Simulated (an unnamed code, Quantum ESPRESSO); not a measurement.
**CdS (Greenockite): modes at Γ and the response to a field**

Wanted: the vibrations of CdS (Greenockite) at Γ, by two programs.

Main program and level: Quantum ESPRESSO 7.5; DFT LDA, scalar-relativistic, plane waves, GBRV ultrasoft pseudopotentials.

The database entry behind the starting cell differs from later determinations by our own check (about 0.35 % long), so it need not match the best structure at ambient conditions.

## 1. The structure

The structure is hexagonal, space group P6_3mc (No. 186). Conventional cell: a = 4.150 Å, b = 4.150 Å, c = 6.737 Å, α = 90.00°, β = 90.00°, γ = 120.00°. Cd has 4 S at 2.53 to 2.54 Å nearest. S has 4 Cd at 2.53 to 2.54 Å nearest. Farther neighbours and most contacts between anions are not listed.

## 2. A first look

Before anything dear is run, a loose run with smearing shows whether this is a metal and how far the cell is from rest.

Contents of probe.in:

```
&CONTROL
  calculation = 'scf'
  prefix      = 'x'
  outdir      = './tmp'
  pseudo_dir  = './pseudo'
  tprnfor     = .true.
  tstress     = .true.
  verbosity   = 'high'
/
&SYSTEM
  ibrav       = 0
  nat         = 4
  ntyp        = 2
  ecutwfc     = 40.0
  ecutrho     = 240.0
  occupations = 'smearing'
  smearing    = 'gaussian'
  degauss     = 0.01
/
&ELECTRONS
  conv_thr         = 1.0d-07
  mixing_beta      = 0.7
  electron_maxstep = 100
/
ATOMIC_SPECIES
 Cd    112.4140  Cd.upf
 S      32.0600  S.upf
CELL_PARAMETERS angstrom
     4.150000000    0.000000000    0.000000000
    -2.075000000    3.594005430    0.000000000
     0.000000000    0.000000000    6.737000000
ATOMIC_POSITIONS crystal
 Cd     0.333333330   0.666666670   0.000000000
 Cd     0.666666670   0.333333330   0.500000000
 S      0.333333330   0.666666670   0.375000000
 S      0.666666670   0.333333330   0.875000000
K_POINTS automatic
 6 6 4 0 0 0
```

Command:

```sh
> OMP_NUM_THREADS=1 mpirun -n 4 pw.x -nk 4 -in probe.in > probe.out
```

What it wrote:

```text
[banners, grids, parts of the stress and lines that vanish by symmetry left out]
Program PWSCF v.7.5
     Message from routine setup:
     using ibrav=0 with symmetry is DISCOURAGED, use correct ibrav instead
[...]
kinetic-energy cutoff     =      40.0000  Ry
     charge density cutoff     =     240.0000  Ry
     scf convergence threshold =      1.0E-07
[...]
Exchange-correlation=  SLA  PZ   NOGX NOGC
                           (   1   1   0   0   0   0   0)
[...]
12 Sym. Ops. (no inversion) found ( 6 have fractional translation)
[...]
(     0          1          0      )
                  (     0          0          1      )
[...]
(  0.0000000  1.0000000  0.0000000 )
                  (  0.0000000  0.0000000  1.0000000 )
[...]
(     0         -1          0      )       (  0.0000000 )
[...]
(     0          0          1      )
[...]
( -0.8660254 -0.5000000  0.0000000 )
                  (  0.0000000  0.0000000  1.0000000 )
[...]
number of k points=    21  Gaussian smearing, width (Ry)=  0.0100
[...]
End of self-consistent calculation
[...]
the Fermi energy is     5.6329 ev
!    total energy              =    -277.39239429 Ry
[...]
convergence has been achieved in   8 iterations
[...]
atom    1 type  1   force =    -0.00000000   -0.00000000   -0.00241285
     atom    2 type  1   force =     0.00000000    0.00000000   -0.00241285
     atom    3 type  2   force =     0.00000000    0.00000000    0.00241285
     atom    4 type  2   force =     0.00000000    0.00000000    0.00241285
[...]
Total force =     0.004826     Total SCF correction =     0.000058
[...]
total   stress  (Ry/bohr**3)                   (kbar)     P=      -30.52
[...]
XML data file, charge density, pseudopotentials, collected wavefunctions

   JOB DONE.
```

Run time: 7.7 s. Hardware: 4 MPI ranks of Arm Neoverse V2, shared host.

Numbers from this step:

| Quantity | Value |
| --- | --- |
| volume per atom | 25.12 Å³ |
| pressure | -3.052 GPa |
| gap on the k-mesh | 0.8781 eV |

A gap of 0.88 eV opens on this mesh, so the crystal is taken as an insulator; the start stands at -3.1 GPa.

## 3. Relaxing the cell and atoms

The relaxation runs at a cutoff a fifth above that of the response, since stress converges more slowly with the basis than frequencies do. Forces and stress are brought to rest with tight thresholds.

Contents of relax.in:

```
&CONTROL
  calculation   = 'vc-relax'
  prefix        = 'x'
  outdir        = './tmp'
  pseudo_dir    = './pseudo'
  tprnfor       = .true.
  tstress       = .true.
  forc_conv_thr = 2.0d-05
  etot_conv_thr = 1.0d-07
  nstep         = 40
/
&SYSTEM
  ibrav       = 0
  nat         = 4
  ntyp        = 2
  ecutwfc     = 48
  ecutrho     = 288.0
  occupations = 'fixed'
  nbnd        = 20
/
&ELECTRONS
  conv_thr         = 1.0d-11
  mixing_beta      = 0.7
  electron_maxstep = 100
/
&IONS
/
&CELL
  press_conv_thr = 0.2
/
ATOMIC_SPECIES
 Cd    112.4140  Cd.upf
 S      32.0600  S.upf
CELL_PARAMETERS angstrom
     4.150000000    0.000000000    0.000000000
    -2.075000000    3.594005430    0.000000000
     0.000000000    0.000000000    6.737000000
ATOMIC_POSITIONS crystal
 Cd     0.333333330   0.666666670   0.000000000
 Cd     0.666666670   0.333333330   0.500000000
 S      0.333333330   0.666666670   0.375000000
 S      0.666666670   0.333333330   0.875000000
K_POINTS automatic
 9 9 6 0 0 0
```

Command:

```sh
> OMP_NUM_THREADS=1 mpirun -n 4 pw.x -nk 4 -in relax.in > relax.out
```

What it wrote:

```text
[banners, grids, parts of the stress and lines that vanish by symmetry left out]
[banner, memory and clock lines left out]
Program PWSCF v.7.5

[...]
kinetic-energy cutoff     =      48.0000  Ry
     charge density cutoff     =     288.0000  Ry
     scf convergence threshold =      1.0E-11
[...]
energy convergence thresh.=      1.0E-07
     force convergence thresh. =      2.0E-05
     press convergence thresh. =      2.0E-01
     Exchange-correlation=  SLA  PZ   NOGX NOGC
                           (   1   1   0   0   0   0   0)
[...]
12 Sym. Ops. (no inversion) found ( 6 have fractional translation)
[...]
number of k points=    48
[...]
End of self-consistent calculation
[...]
highest occupied, lowest unoccupied level (ev):     5.1848    6.0641
!    total energy              =    -277.39358913 Ry
[...]
convergence has been achieved in  14 iterations
[...]
atom    1 type  1   force =    -0.00000000   -0.00000000   -0.00244563
     atom    2 type  1   force =     0.00000000   -0.00000000   -0.00244563
     atom    3 type  2   force =     0.00000000    0.00000000    0.00244563
     atom    4 type  2   force =     0.00000000    0.00000000    0.00244563
     Total force =     0.004891     Total SCF correction =     0.000001
[...]
total   stress  (Ry/bohr**3)                   (kbar)     P=      -30.02
[...]
number of bfgs steps    =   0
[...]
CELL_PARAMETERS (angstrom)
[...]
ATOMIC_POSITIONS (crystal)
Cd               0.3333333300        0.6666666700       -0.0001920994
Cd               0.6666666700        0.3333333300        0.4998079006
S                0.3333333300        0.6666666700        0.3751920994
S                0.6666666700        0.3333333300        0.8751920994
[...]
New effective cutoffs (rho, wfc):  290.97   48.53
[...]
End of self-consistent calculation
[...]
highest occupied, lowest unoccupied level (ev):     5.3827    6.2957
!    total energy              =    -277.39543937 Ry
[...]
convergence has been achieved in   7 iterations
[...]
atom    1 type  1   force =     0.00000000    0.00000000   -0.00176575
     atom    2 type  1   force =     0.00000000    0.00000000   -0.00176575
     atom    3 type  2   force =    -0.00000000   -0.00000000    0.00176575
     atom    4 type  2   force =     0.00000000   -0.00000000    0.00176575
     Total force =     0.003532     Total SCF correction =     0.000001
[...]
total   stress  (Ry/bohr**3)                   (kbar)     P=      -21.84
[...]
number of bfgs steps    =   1
[...]
CELL_PARAMETERS (angstrom)
[...]
ATOMIC_POSITIONS (crystal)
[...]
New effective cutoffs (rho, wfc):  295.81   49.33
[...]
End of self-consistent calculation
[...]
highest occupied, lowest unoccupied level (ev):     5.6884    6.6513
!    total energy              =    -277.39704047 Ry
[...]
convergence has been achieved in   9 iterations
[...]
atom    1 type  1   force =    -0.00000000    0.00000000   -0.00054823
     atom    2 type  1   force =    -0.00000000   -0.00000000   -0.00054823
     atom    3 type  2   force =    -0.00000000   -0.00000000    0.00054823
     atom    4 type  2   force =     0.00000000    0.00000000    0.00054823
     Total force =     0.001096     Total SCF correction =     0.000014
[...]
total   stress  (Ry/bohr**3)                   (kbar)     P=       -8.32
[...]
convergence has been achieved in   8 iterations
[...]
Total force =     0.000218     Total SCF correction =     0.000004
[...]
total   stress  (Ry/bohr**3)                   (kbar)     P=       -0.03
[...]
number of bfgs steps    =   5
[...]
New effective cutoffs (rho, wfc):  298.57   49.79
[...]
highest occupied, lowest unoccupied level (ev):     5.8646    6.8549
!    total energy              =    -277.39728096 Ry
[...]
convergence has been achieved in   7 iterations
[...]
Total force =     0.000161     Total SCF correction =     0.000000
[...]
total   stress  (Ry/bohr**3)                   (kbar)     P=       -0.02
[...]
number of bfgs steps    =   6
[...]
New effective cutoffs (rho, wfc):  298.59   49.80
[...]
highest occupied, lowest unoccupied level (ev):     5.8650    6.8552
!    total energy              =    -277.39728105 Ry
[...]
convergence has been achieved in   7 iterations
[...]
Total force =     0.000082     Total SCF correction =     0.000000
[...]
total   stress  (Ry/bohr**3)                   (kbar)     P=       -0.00
[...]
number of bfgs steps    =   7
[...]
CELL_PARAMETERS (angstrom)
[...]
ATOMIC_POSITIONS (crystal)
[...]
New effective cutoffs (rho, wfc):  298.61   49.80
[...]
End of self-consistent calculation
[...]
highest occupied, lowest unoccupied level (ev):     5.8655    6.8556
!    total energy              =    -277.39728114 Ry
[...]
convergence has been achieved in   7 iterations
[...]
atom    1 type  1   force =     0.00000000    0.00000000   -0.00000840
     atom    2 type  1   force =    -0.00000000   -0.00000000   -0.00000840
     atom    3 type  2   force =     0.00000000    0.00000000    0.00000840
     atom    4 type  2   force =    -0.00000000   -0.00000000    0.00000840
     Total force =     0.000017     Total SCF correction =     0.000001
[...]
total   stress  (Ry/bohr**3)                   (kbar)     P=        0.01
[...]
bfgs converged in   9 scf cycles and   8 bfgs steps
[...]
End of BFGS Geometry Optimization
     Final enthalpy           =    -277.3972811359 Ry
     File ./tmp/x.bfgs deleted, as requested
[...]
CELL_PARAMETERS (angstrom)
[...]
ATOMIC_POSITIONS (crystal)
[...]
S                0.3333333300        0.6666666700        0.3755366754
S                0.6666666700        0.3333333300        0.8755366754
[...]
Final scf calculation at the relaxed structure.
[...]
kinetic-energy cutoff     =      48.0000  Ry
     charge density cutoff     =     288.0000  Ry
     scf convergence threshold =      1.0E-13
[...]
press convergence thresh. =      2.0E-01
     Exchange-correlation=  SLA  PZ   NOGX NOGC
                           (   1   1   0   0   0   0   0)
[...]
12 Sym. Ops. (no inversion) found ( 6 have fractional translation)
[...]
number of k points=    48
[...]
c_bands:  1 eigenvalues not converged
     c_bands:  1 eigenvalues not converged
     c_bands:  1 eigenvalues not converged
     c_bands:  1 eigenvalues not converged
[...]
End of self-consistent calculation
[...]
highest occupied, lowest unoccupied level (ev):     5.8655    6.8555
!    total energy              =    -277.39662503 Ry
[...]
convergence has been achieved in  18 iterations
[...]
atom    1 type  1   force =     0.00000000    0.00000000   -0.00000613
     atom    2 type  1   force =    -0.00000000   -0.00000000   -0.00000613
     atom    3 type  2   force =     0.00000000    0.00000000    0.00000613
     atom    4 type  2   force =     0.00000000    0.00000000    0.00000613
     Total force =     0.000012     Total SCF correction =     0.000000
[...]
total   stress  (Ry/bohr**3)                   (kbar)     P=        1.58
[...]
XML data file, charge density, pseudopotentials, collected wavefunctions
```

Wall time 3.7 min (4 MPI ranks); 15 min of CPU time.

Step by step:

| step | energy less that of the first step (eV) | largest force (eV/Å) | pressure (GPa) | volume (Å³) |
| --- | --- | --- | --- | --- |
| 1 | 0.0000 | 0.0629 | -3.00 | 100.48 |
| 2 | -0.0252 | 0.0454 | -2.18 | 98.95 |
| 3 | -0.0470 | 0.0141 | -0.83 | 96.69 |
| 4 | -0.0502 | 0.0064 | 0.06 | 95.35 |
| 5 | -0.0502 | 0.0037 | 0.00 | 95.45 |
| 6 | -0.0502 | 0.0028 | 0.00 | 95.44 |
| 7 | -0.0502 | 0.0021 | 0.00 | 95.44 |
| 8 | -0.0502 | 0.0011 | 0.00 | 95.44 |
| 9 | -0.0502 | 0.0002 | 0.00 | 95.44 |
| 10 | -0.0413 | 0.0002 | 0.16 | 95.44 |

| conventional cell, symmetrised | before | after | change |
| --- | --- | --- | --- |
| a (Å) | 4.150 | 4.074 | -1.8 % |
| b (Å) | 4.150 | 4.074 | -1.8 % |
| c (Å) | 6.737 | 6.639 | -1.5 % |
| volume (Å³/atom) | 25.12 | 23.86 | -5.0 % |

The last row of the table of steps is pw.x's closing run on a basis chosen anew for the final cell, so its energy can jump.

Read from the output:

```yaml
volume_per_atom: 23.86 Å³
pressure: 0.1583 GPa
gap_on_the_k_mesh: 0.9900 eV
```

The volume changes by -5.0 % from the cell with which this run began.

## 4. Relaxation

A variable-cell run keeps the plane waves of its start, so its end shows a stress on a fresh basis; a second run from that cell removes it.

Edit relax.in of step 3 so:

```diff
@@ -34,10 +34,10 @@
 CELL_PARAMETERS angstrom
-     4.150000000    0.000000000    0.000000000
-    -2.075000000    3.594005430    0.000000000
-     0.000000000    0.000000000    6.737000000
+     4.074271792    0.000000000    0.000000000
+    -2.037135896    3.528422874    0.000000000
+     0.000000000    0.000000000    6.638821019
 ATOMIC_POSITIONS crystal
- Cd     0.333333330   0.666666670   0.000000000
- Cd     0.666666670   0.333333330   0.500000000
- S      0.333333330   0.666666670   0.375000000
- S      0.666666670   0.333333330   0.875000000
+ Cd     0.333333333   0.666666667  -0.000536675
+ Cd     0.666666667   0.333333333   0.499463325
+ S      0.333333333   0.666666667   0.375536675
+ S      0.666666667   0.333333333   0.875536675
 K_POINTS automatic
```

What it wrote:

```text
[banners, grids, parts of the stress and lines that vanish by symmetry left out]
[banner, memory and clock lines left out]
Program PWSCF v.7.5

[...]
kinetic-energy cutoff     =      48.0000  Ry
     charge density cutoff     =     288.0000  Ry
     scf convergence threshold =      1.0E-11
[...]
energy convergence thresh.=      1.0E-07
     force convergence thresh. =      2.0E-05
     press convergence thresh. =      2.0E-01
     Exchange-correlation=  SLA  PZ   NOGX NOGC
                           (   1   1   0   0   0   0   0)
[...]
12 Sym. Ops. (no inversion) found ( 6 have fractional translation)
[...]
number of k points=    48
[...]
End of self-consistent calculation
[...]
highest occupied, lowest unoccupied level (ev):     5.8655    6.8555
!    total energy              =    -277.39662502 Ry
[...]
convergence has been achieved in  13 iterations
[...]
atom    1 type  1   force =     0.00000000   -0.00000000   -0.00000627
     atom    2 type  1   force =     0.00000000    0.00000000   -0.00000627
     atom    3 type  2   force =    -0.00000000   -0.00000000    0.00000627
     atom    4 type  2   force =     0.00000000    0.00000000    0.00000627
     Total force =     0.000013     Total SCF correction =     0.000000
[...]
total   stress  (Ry/bohr**3)                   (kbar)     P=        1.58
[...]
number of bfgs steps    =   0
[...]
CELL_PARAMETERS (angstrom)
[...]
ATOMIC_POSITIONS (crystal)
Cd               0.3333333330        0.6666666670       -0.0005371746
Cd               0.6666666670        0.3333333330        0.4994628254
S                0.3333333330        0.6666666670        0.3755371746
S                0.6666666670        0.3333333330        0.8755371746
[...]
New effective cutoffs (rho, wfc):  287.83   47.97
[...]
End of self-consistent calculation
[...]
highest occupied, lowest unoccupied level (ev):     5.8545    6.8427
!    total energy              =    -277.39662968 Ry
[...]
convergence has been achieved in   6 iterations
[...]
atom    1 type  1   force =    -0.00000000   -0.00000000    0.00000013
     atom    2 type  1   force =    -0.00000000    0.00000000    0.00000013
     atom    3 type  2   force =     0.00000000   -0.00000000   -0.00000013
     atom    4 type  2   force =     0.00000000    0.00000000   -0.00000013
     Total force =     0.000000     Total SCF correction =     0.000001
[...]
total   stress  (Ry/bohr**3)                   (kbar)     P=        1.04
[...]
number of bfgs steps    =   1
[...]
CELL_PARAMETERS (angstrom)
[...]
ATOMIC_POSITIONS (crystal)
[...]
New effective cutoffs (rho, wfc):  287.66   47.95
[...]
End of self-consistent calculation
[...]
highest occupied, lowest unoccupied level (ev):     5.8426    6.8289
!    total energy              =    -277.39663262 Ry
[...]
convergence has been achieved in   7 iterations
[...]
atom    1 type  1   force =    -0.00000000    0.00000000    0.00000553
     atom    2 type  1   force =    -0.00000000   -0.00000000    0.00000553
     atom    3 type  2   force =     0.00000000    0.00000000   -0.00000553
     atom    4 type  2   force =     0.00000000    0.00000000   -0.00000553
     Total force =     0.000011     Total SCF correction =     0.000000
[...]
total   stress  (Ry/bohr**3)                   (kbar)     P=        0.47
[...]
number of bfgs steps    =   2
[...]
CELL_PARAMETERS (angstrom)
[...]
ATOMIC_POSITIONS (crystal)
[...]
New effective cutoffs (rho, wfc):  287.52   47.93
[...]
End of self-consistent calculation
[...]
highest occupied, lowest unoccupied level (ev):     5.8328    6.8174
!    total energy              =    -277.39663417 Ry
[...]
convergence has been achieved in   7 iterations
[...]
atom    1 type  1   force =    -0.00000000   -0.00000000    0.00001009
     atom    2 type  1   force =     0.00000000    0.00000000    0.00001009
     atom    3 type  2   force =     0.00000000    0.00000000   -0.00001009
     atom    4 type  2   force =     0.00000000   -0.00000000   -0.00001009
     Total force =     0.000020     Total SCF correction =     0.000000
[...]
total   stress  (Ry/bohr**3)                   (kbar)     P=       -0.01
[...]
number of bfgs steps    =   3
[...]
small trust_radius: resetting bfgs history
[...]
CELL_PARAMETERS (angstrom)
[...]
ATOMIC_POSITIONS (crystal)
[...]
New effective cutoffs (rho, wfc):  287.53   47.93
[...]
End of self-consistent calculation
[...]
highest occupied, lowest unoccupied level (ev):     5.8329    6.8175
!    total energy              =    -277.39663417 Ry
[...]
convergence has been achieved in   4 iterations
[...]
atom    1 type  1   force =    -0.00000000   -0.00000000    0.00000935
     atom    2 type  1   force =    -0.00000000   -0.00000000    0.00000935
     atom    3 type  2   force =     0.00000000    0.00000000   -0.00000935
     atom    4 type  2   force =    -0.00000000   -0.00000000   -0.00000935
     Total force =     0.000019     Total SCF correction =     0.000000
[...]
total   stress  (Ry/bohr**3)                   (kbar)     P=       -0.00
[...]
bfgs converged in   5 scf cycles and   4 bfgs steps
[...]
End of BFGS Geometry Optimization
     Final enthalpy           =    -277.3966341689 Ry
     File ./tmp/x.bfgs deleted, as requested
[...]
CELL_PARAMETERS (angstrom)
[...]
ATOMIC_POSITIONS (crystal)
[...]
S                0.3333333330        0.6666666670        0.3755355437
S                0.6666666670        0.3333333330        0.8755355437
[...]
Final scf calculation at the relaxed structure.
[...]
kinetic-energy cutoff     =      48.0000  Ry
     charge density cutoff     =     288.0000  Ry
     scf convergence threshold =      1.0E-13
[...]
press convergence thresh. =      2.0E-01
     Exchange-correlation=  SLA  PZ   NOGX NOGC
                           (   1   1   0   0   0   0   0)
[...]
12 Sym. Ops. (no inversion) found ( 6 have fractional translation)
[...]
number of k points=    48
[...]
c_bands:  1 eigenvalues not converged
     c_bands:  1 eigenvalues not converged
     c_bands:  1 eigenvalues not converged
     c_bands:  1 eigenvalues not converged
[...]
c_bands:  2 eigenvalues not converged
     c_bands:  1 eigenvalues not converged
[...]
End of self-consistent calculation
[...]
highest occupied, lowest unoccupied level (ev):     5.8329    6.8175
!    total energy              =    -277.39665499 Ry
[...]
convergence has been achieved in  20 iterations
[...]
atom    1 type  1   force =     0.00000000    0.00000000    0.00001000
     atom    2 type  1   force =    -0.00000000   -0.00000000    0.00001000
     atom    3 type  2   force =     0.00000000   -0.00000000   -0.00001000
     atom    4 type  2   force =    -0.00000000    0.00000000   -0.00001000
     Total force =     0.000020     Total SCF correction =     0.000000
[...]
total   stress  (Ry/bohr**3)                   (kbar)     P=       -0.07
[...]
XML data file, charge density, pseudopotentials, collected wavefunctions
```

Wall time 2.1 min (4 MPI ranks).

Little changed from the start: no atom moved by 0.005 Å and no cell edge by 0.1 %.

The last row of the table of steps is pw.x's closing run on a basis chosen anew for the final cell, so its energy can jump.

Read from the output:

* volume per atom: 23.92 Å³
* pressure: -0.007 GPa
* gap on the k-mesh: 0.9846 eV

The volume changes by +0.2 % from the cell with which this run began.

[end of part 1 of 5]

[Host names and launcher messages were left out of these logs when they were recorded.]

[Logs are printed without paths, hosts, clocks, repeated set-up lines and the standing remarks that a program may print on its own settings, such as how far it seeks lower states.]

[Hosts, paths, dates, database ids (printed as entryN), source tags and the programs' standing remarks are cut or masked in the printed files.]
